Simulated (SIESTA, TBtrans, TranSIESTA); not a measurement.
# Transport through Li chain with one Pd atom in line (relaxed at zero bias, lead layers held), part 3 of 3

Wanted: T(E) and the current-voltage curve of Li chain with one Pd atom in line (relaxed at zero bias, lead layers held). The current runs along the third cell vector; the first and last atoms are layers of the leads.

SIESTA 5.4.2, TranSIESTA 5.4.2 and TBtrans 5.4.2; PBE, numerical atomic orbitals (DZP), PseudoDojo norm-conserving files converted to PSML; Green functions with half-infinite leads (the session's first sound run).

So far, conductance (G₀): step 5 (transmission at zero bias, case first run) 0.814. Also open channels of the lead: step 5 0.999.

In doubt: a PseudoDojo file used here is known to give poor structures and forces, which bears on pressures, cells, forces and phonons.

## 6. Self-consistent junction under bias

This step: PBE, numerical atomic orbitals (DZP), PseudoDojo norm-conserving files converted to PSML; open system by non-equilibrium Green functions (TranSIESTA 5.4.2).

The lower lead's level is set to +0.05 eV and the upper one's to -0.05 eV. The run starts from the density of the voltage before, since a large jump in bias often fails to converge.

File DEV.fdf:

```
SystemLabel DEV
NumberOfAtoms 11
NumberOfSpecies 2
%block ChemicalSpeciesLabel
  1 3 Li
  2 46 Pd
%endblock ChemicalSpeciesLabel
LatticeConstant 1.0 Ang
%block LatticeVectors
  9.000000 0.000000 0.000000
  0.000000 9.000000 0.000000
  0.000000 0.000000 31.780400
%endblock LatticeVectors
AtomicCoordinatesFormat Ang
%block AtomicCoordinatesAndAtomicSpecies
  4.500000 4.500000 1.475000 1
  4.500000 4.500000 4.425000 1
  4.500000 4.500000 7.375000 1
  4.500000 4.500000 10.402838 1
  4.500000 4.500000 13.594256 1
  4.500000 4.500000 15.890201 2
  4.500000 4.500000 18.186143 1
  4.500000 4.500000 21.377563 1
  4.500000 4.500000 24.405400 1
  4.500000 4.500000 27.355400 1
  4.500000 4.500000 30.305400 1
%endblock AtomicCoordinatesAndAtomicSpecies
XC.Functional GGA
XC.Authors PBE
PAO.BasisSize DZP
PAO.EnergyShift 0.01 Ry
PAO.SplitNorm 0.15
Mesh.Cutoff 300 Ry
ElectronicTemperature 300 K
Spin non-polarized
MaxSCFIterations 120
SCF.MustConverge true
SCF.DM.Tolerance 0.002
SCF.H.Tolerance 0.03 eV
TS.SCF.DM.Tolerance 0.0001
TS.SCF.H.Tolerance 3.675e-04 Ry
SCF.Mixer.Method Pulay
SCF.Mixer.Weight 0.1
SCF.Mixer.History 4
WriteMullikenPop 1
PAO.Polarization.NonPerturbative true
%block kgrid.MonkhorstPack
  1 0 0 0.0
  0 1 0 0.0
  0 0 5 0.0
%endblock kgrid.MonkhorstPack
%block TS.Elecs
  Left
  Right
%endblock TS.Elecs
%block TS.Elec.Left
  HS ELEC.TSHS
  chemical-potential Left
  semi-inf-direction -A3
  electrode-position 1
  bulk true
  Eta 0.0001 eV
  Out-of-core true
  tbt.Out-of-core false
%endblock TS.Elec.Left
%block TS.Elec.Right
  HS ELEC.TSHS
  chemical-potential Right
  semi-inf-direction +A3
  electrode-position end -1
  bulk true
  Eta 0.0001 eV
  Out-of-core true
  tbt.Out-of-core false
%endblock TS.Elec.Right
%block TS.ChemPots
  Left
  Right
%endblock TS.ChemPots
%block TS.ChemPot.Left
  mu V/2
  contour.eq
    begin
      C-Left
      T-Left
    end
%endblock TS.ChemPot.Left
%block TS.Contour.C-Left
  part circle
  from -110.0 eV + V/2 to -10 kT + V/2
  points 40
  method g-legendre
%endblock TS.Contour.C-Left
%block TS.Contour.T-Left
  part tail
  from prev to inf
  points 10
  method g-fermi
%endblock TS.Contour.T-Left
%block TS.ChemPot.Right
  mu -V/2
  contour.eq
    begin
      C-Right
      T-Right
    end
%endblock TS.ChemPot.Right
%block TS.Contour.C-Right
  part circle
  from -110.0 eV - V/2 to -10 kT - V/2
  points 40
  method g-legendre
%endblock TS.Contour.C-Right
%block TS.Contour.T-Right
  part tail
  from prev to inf
  points 10
  method g-fermi
%endblock TS.Contour.T-Right
TS.Elecs.Neglect.Principal true
TS.Contours.Eq.Pole 2.5 eV
%block TS.Contours.nEq
  neq
%endblock TS.Contours.nEq
%block TS.Contour.nEq.neq
  part line
  from -|V|/2 - 5 kT to |V|/2 + 5 kT
  delta 0.02 eV
  method mid-rule
%endblock TS.Contour.nEq.neq
SaveElectrostaticPotential true
DM.UseSaveDM true
SolutionMethod transiesta
TS.Voltage 0.1 eV
TS.SCF.dQ.Converge false
TS.Contours.nEq.Eta 0.005 eV
```

On the command line:

```bash
$ OMP_NUM_THREADS=1 mpirun -n 2 siesta DEV.fdf > main.scf0.1.out
```

Log:

```text
[set-up: chosen lines alone; mixer, timer, moment and ruler lines and repeats of a warning are left out throughout]
                           *  WELCOME TO SIESTA  *
reinit: Reading from file DEV.fdf
reinit: System Label: DEV
Semicore shell(s) with  2 electrons included in the valence for Li
Semicore shell(s) with  8 electrons included in the valence for Pd
# WARNING: This information might be incomplete!
siesta: System type = bulk
initatomlists: Number of atoms, orbitals, and projectors:     11    79    98
redata: Spin configuration                          = none
redata: Mesh Cutoff                                 =   300.0000 Ry
redata: Max. number of SCF Iter                     =      120
Total number of electrons:    48.000000
siesta: k-grid: Number of k-points = 3
ts: Voltage                                         =    0.1000 Volts
ts: Electronic temperature                          =  300.000000 K
ts: Solution method                                 =    BTD
ts:           >> Electrodes <<
ts: >> Left
ts:   Semi-infinite direction for electrode         = negative wrt. E3
ts:   Chemical shift                                =    0.050000 eV
ts:   Electronic temperature                        =  300.000000 K
ts:   Bulk H, S in electrode region                 =    T
ts: >> Right
ts:   Semi-infinite direction for electrode         = positive wrt. E3
ts:   Chemical shift                                =   -0.050000 eV
ts:   Electronic temperature                        =  300.000000 K
ts:   Bulk H, S in electrode region                 =    T
ts:            >> Residual contour <<
ts:    Number of poles                              =   16
ts:    Number of poles                              =   16
ts:          >> Equilibrium contour <<
ts:         >> non-Equilibrium contour <<
 Left principal cell is perfect!
 Right principal cell is perfect!
Attempting to read DM, EDM from TSDE file... Succeeded...
                     *  WELCOME TO TRANSIESTA  *
InitMesh: MESH = 96 x 96 x 360 = 3317760
InitMesh: Mesh cutoff (required, used) =   300.000   314.456 Ry
[...]
transiesta: Charge distribution, target =     48.00000
Total charge                  [Q]  :     47.97992
Device                        [D]  :     29.43110
Left                          [E1] :     8.48167
Left                 / device [C1] :     0.53733
Right                         [E2] :     8.48167
Right                / device [C2] :     0.53733
Other                         [O]  :      0.51082
Excess charge                [dQ]  : -2.00783E-02
ts-q:         D        E1        C1        E2        C2         dQ
ts-q:    29.230     8.482     0.531     8.482     0.541 -0.224E+00
[...]
iscf     Eharris(eV)        E_KS(eV)     FreeEng(eV)     dDmax    Ef(eV) dHmax(eV)
ts-scf:    1    -5712.280617    -5713.769370    -5713.769370  0.101840 -3.393341  4.393693
ts-q:    30.062     8.482     0.541     8.482     0.557  0.634E+00
ts-scf:    2    -5714.267874    -5716.027698    -5716.027698  0.102795 -3.393341  8.456303
[... further lines left out ...]
ts-scf:  118    -5714.829324    -5714.827643    -5714.827643  0.000500 -3.393341  0.051088
ts-q:    29.433     8.482     0.530     8.482     0.544 -0.189E-01
ts-scf:  119    -5714.824399    -5714.826003    -5714.826003  0.000452 -3.393341  0.040908
ts-q:    29.433     8.482     0.530     8.482     0.544 -0.190E-01
ts-scf:  120    -5714.825109    -5714.825551    -5714.825551  0.000101 -3.393341  0.038085
SCF_NOT_CONV: SCF did not converge in maximum number of steps (required).
[...]
Stopping Program from Node:    1
```

Run time: 7.6 min. Hardware: 2 MPI ranks of Intel Xeon Platinum 8259CL at 2.50GHz (Skylake/Cascade Lake), shared host; peak memory 0.9 GiB.

No converged result was reached; the numbers in the log don't describe the system.

Under bias the cycle did not settle; smaller steps in voltage or gentler mixing are the usual cure. The sweep ends here.

## 7. Self-consistent junction, 0 V: negf = false and bias = [0]

This step: PBE, numerical atomic orbitals (DZP), PseudoDojo norm-conserving files converted to PSML; periodic run of the junction (SIESTA 5.4.2).

Changed here: periodic cell. A periodic run needs no contour and no self-energies in its cycle; at zero bias it agrees with the open one where the leads screen well.

Edit DEV.fdf of step 6 so:

```diff
@@ -35,11 +35,9 @@
 Spin non-polarized
-MaxSCFIterations 120
+MaxSCFIterations 200
 SCF.MustConverge true
-SCF.DM.Tolerance 0.002
-SCF.H.Tolerance 0.03 eV
-TS.SCF.DM.Tolerance 0.0001
-TS.SCF.H.Tolerance 3.675e-04 Ry
+SCF.DM.Tolerance 0.0001
+SCF.H.Tolerance 0.001 eV
 SCF.Mixer.Method Pulay
 SCF.Mixer.Weight 0.1
-SCF.Mixer.History 4
+SCF.Mixer.History 10
 WriteMullikenPop 1
@@ -132,5 +130,3 @@
 DM.UseSaveDM true
-SolutionMethod transiesta
-TS.Voltage 0.1 eV
-TS.SCF.dQ.Converge false
-TS.Contours.nEq.Eta 0.005 eV
+SolutionMethod diagon
+TS.HS.Save true
```

On the command line:

```bash
$ OMP_NUM_THREADS=1 mpirun -n 2 siesta DEV.fdf > main.v0.scf0.out
```

Log:

```text
[...]
initatomlists: Number of atoms, orbitals, and projectors:     11    79    98
siesta: k-grid: Number of k-points = 3
Attempting to read DM from file... Failed...
InitMesh: MESH = 96 x 96 x 360 = 3317760
[...]
iscf     Eharris(eV)        E_KS(eV)     FreeEng(eV)     dDmax    Ef(eV) dHmax(eV)
[...]
scf:   34    -5630.497620    -5630.497656    -5630.523635  0.000144 -3.484604  0.014253
   scf:   35    -5630.497485    -5630.497574    -5630.523640  0.000298 -3.484472  0.003112
   scf:   36    -5630.497637    -5630.497606    -5630.523640  0.000110 -3.484522  0.003297
   scf:   37    -5630.497572    -5630.497589    -5630.523640  0.000058 -3.484496  0.000106
[...]
SCF Convergence by DM+H criterion
max |DM_out - DM_in|         :     0.0000583035
max |H_out - H_in|      (eV) :     0.0001061622
SCF cycle converged after 37 iterations
siesta:         Total =   -5630.497589
siesta:         Fermi =      -3.484496
dhscf: Vacuum level (max, mean) =    0.294458   -0.068578 eV
Job completed
```

It took 1.9 min on 2 MPI ranks; peak memory 0.85 GiB.

This step gave:

| Property | Result |
| --- | --- |
| free energy | -5630.5236 eV |
| Fermi energy | -3.484 eV |
| lead step | 0.008506 eV |

Counted from each run's Fermi level, the end layer's on-site energies lie 0.0085 eV from those of the bulk electrode, a small step on average.

## 8. T(E) at 0 V: negf = false and bias = [0]

This step: PBE, numerical atomic orbitals (DZP), PseudoDojo norm-conserving files converted to PSML; Hamiltonian of the periodic cell between leads' self-energies (TBtrans 5.4.2).

File TBT.fdf:

```
TS.Voltage 0 eV
TBT.HS DEV.TSHS
%block TBT.k
  1 0 0 0.0
  0 1 0 0.0
  0 0 1 0.0
%endblock TBT.k
%block TBT.Contour.line
  from -2.0125 eV to 2.0125 eV
  delta 0.025 eV
  method mid-rule
%endblock TBT.Contour.line
TBT.T.Bulk true
TBT.DOS.Gf true
TBT.T.Eig 3
TBT.Elecs.Eta 0.0001 eV
TBT.DOS.A true
TBT.Current.Orb true
%include DEV.fdf
```

On the command line:

```bash
$ OMP_NUM_THREADS=1 mpirun -n 2 tbtrans TBT.fdf > main.v0.tbt0.out
```

Log:

```text
[set-up: chosen lines alone; mixer, timer, moment and ruler lines and repeats of a warning are left out throughout]
                           *  WELCOME TO TBtrans  *
reinit: Reading from file TBT.fdf
reinit: System Label: DEV
tbt: Number of transport k-points = 1
tbt: Electronic temperature (reference)             =  300.0000 K
tbt: No applied bias
tbt:           >> Electrodes <<
tbt: >> Left
tbt:   Chemical shift                               =    0.000000 eV
tbt:   Electronic temperature                       =  300.000000 K
[...]
tbt:   Chemical shift                               =    0.000000 eV
tbt:   Electronic temperature                       =  300.000000 K
tbt:   Electrode self-energy imaginary Eta          =  0.1000E-03 eV
ts:              >> TBtrans contour <<
 Left principal cell is perfect!
 Right principal cell is perfect!
Region (5): [A]-device
  [ 4 -- 8 ]
  [ 1 -- 3 ]
  [ 4 -- 6 ]
  [ 9 -- 11 ]
  [ 6 -- 8 ]
Region (2): [TRI] device region
tbt: [memory] sum of electrode and sparse: 198.066 kB
tbt: Estimated file size of DEV.TBT.nc: 1.275 MB
[...]
Currents (ensure entire Fermi function window):
Left -> Right, V [V] / I [A]:  0.00000     V /  0.00000     A
Left -> Right, V [V] / P [W]:  0.00000     V /  0.00000     W
```

The job ended after 1.1 s (2 MPI ranks; peak memory 0.2 GiB).

Numbers from this step:

| Item | Value |
| --- | --- |
| transmission at the Fermi level | 0.8134 |
| conductance | 0.8185 G₀ |
| thermopower | 9.721 μV/K |

One spin; set to 0 where a lead has no channel. The transmission by energy, zero at the Fermi level:

energy (eV), transmission and a bar:
```
   -2.000      0.000 
   -1.900      0.000 
   -1.800      0.000 
   -1.700      0.000 
   -1.600      0.000 
   -1.500      0.000 
   -1.400      0.000 
   -1.300      0.000 
   -1.200      0.000 
   -1.100      0.000 
   -1.000      0.000 
   -0.900      0.000 
   -0.800      0.000 
   -0.700      0.001 
   -0.600      0.010 
   -0.500      0.055 ##
   -0.400      0.218 #######
   -0.300      0.614 ##################
   -0.200      0.976 #############################
   -0.175      0.998 ##############################
   -0.100      0.946 ############################
    0.000      0.813 ########################
    0.100      0.726 ######################
    0.200      0.685 #####################
    0.300      0.672 ####################
    0.400      0.673 ####################
    0.500      0.676 ####################
    0.600      0.671 ####################
    0.700      0.650 ####################
    0.800      0.608 ##################
    0.900      0.544 ################
    1.000      0.460 ##############
    1.100      0.364 ###########
    1.200      0.267 ########
    1.300      0.177 #####
    1.400      0.097 ###
    1.500      0.029 #
    1.600      0.023 #
    1.700      0.072 ##
    1.800      0.164 #####
    1.900      0.321 ##########
    2.000      0.553 #################
```

The conductance is 0.818 G0, 0.54 % over that of the case first run. At the Fermi level one eigenchannel carries it, with T = 0.81.

## 9. Summary of results

- conductance, first run: 0.814 G₀
- conductance, periodic cell: 0.818 G₀
- largest force component left on a free atom in the relaxation shown, at its settings: 0.0272 eV/Å

**Reading.** The zero-bias conductance is 0.814 G0; for this first case no current-voltage curve was obtained, because fewer than two biased runs ended. In the case first run the junction passes 81 % of what the lead's channels allow. No spin polarisation was allowed, although thin structures of Pd can carry moments. The leads are evenly spaced chains of single atoms, an idealisation: real ones can dimerise or buckle, and some carry moments. Of the session's 8 records, 1 is not shown: repeated electrode runs and relaxations, cycles of the same form as earlier ones, some side tests of settings, or summaries that rest on unsound runs.

[Logs are printed without paths, hosts, clocks, repeated set-up lines and the standing remarks that a program may print on its own settings, such as how far it seeks lower states.]

[Hosts, paths, dates, database ids (printed as entryN), source tags and the programs' standing remarks are cut or masked in the printed files.]

[The hand estimate by Mott's formula is printed only where it lies within 25 % of the full integral.]
